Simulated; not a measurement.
Computed results, one entry a study.

### Simulated STM of Rh(110)-(1x2)-O, top site

The cell holds 11 atoms: 10 Rh and 1 O. Cell: a = 7.600 Å, b = 2.687 Å, c = 24.495 Å, α = 90.0°, β = 90.0°, γ = 90.0°. Vacuum lies along c.

```yaml
method: plane-wave DFT, PBE-D3(BJ), built-in PAW; Tersoff-Hamann images (and 3 further levels or steps)
program: unnamed code
settings_of_one_run: cutoff 420 eV, 8×22×1 k-mesh, Fermi-Dirac occupations, smearing width 0.05 eV, surface Rh(110)-(1x2)-O, top site, biases (-0.2, -0.7, -1.5, 0.2, 0.7, 1.5) V, heights (3.5) Å, PAW set soft 2
cost: 6 runs, 14 min in all on 4 threads of AMD EPYC 7B13 (Zen 3), shared host (the runs of this entry)
notes: This run has no spin polarisation, although Rh can carry a moment. The program’s warnings: xc potential rough in thin density. The in-plane cell was held at the value typed in, not relaxed. Spin-orbit coupling is left out, which matters for the bands of elements this heavy.
work_function: 6.25 eV
filled_states_sample_bias_minus_0p2_v_setpoint_the_mean_density_at_3p5_a: corrugation 0.66 Å, highest 1.3 Å off the nearest upper atom (O)
filled_states_sample_bias_minus_0p7_v_setpoint_the_mean_density_at_3p5_a: corrugation 0.66 Å, highest 1.3 Å off the nearest upper atom (O)
filled_states_sample_bias_minus_1p5_v_setpoint_the_mean_density_at_3p5_a: corrugation 0.62 Å, highest 1.3 Å off the nearest upper atom (O)
empty_states_sample_bias_plus_0p2_v_setpoint_the_mean_density_at_3p5_a: corrugation 0.68 Å, highest 1.3 Å off the nearest upper atom (O)
empty_states_sample_bias_plus_0p7_v_setpoint_the_mean_density_at_3p5_a: corrugation 0.56 Å, highest 1.3 Å off the nearest upper atom (O)
empty_states_sample_bias_plus_1p5_v_setpoint_the_mean_density_at_3p5_a: corrugation 0.46 Å, highest over O
```

The bright spots lie over a site between the upper atoms in the filled states and over a site between the upper atoms or, by bias and height, over O in the empty states, with corrugations from 0.46 to 0.68 Å. Between 3 and 5 Å the density falls as exp(−2κz) with κ from 1.32 to 1.48 Å⁻¹, so the current drops by a factor of 14 to 19 per ångström.

[Logs are printed without paths, hosts, clocks, repeated set-up lines and the standing remarks that a program may print on its own settings, such as how far it seeks lower states.]

[Hosts, paths, dates, database ids (printed as entryN), source tags and the programs' standing remarks are cut or masked in the printed files.]
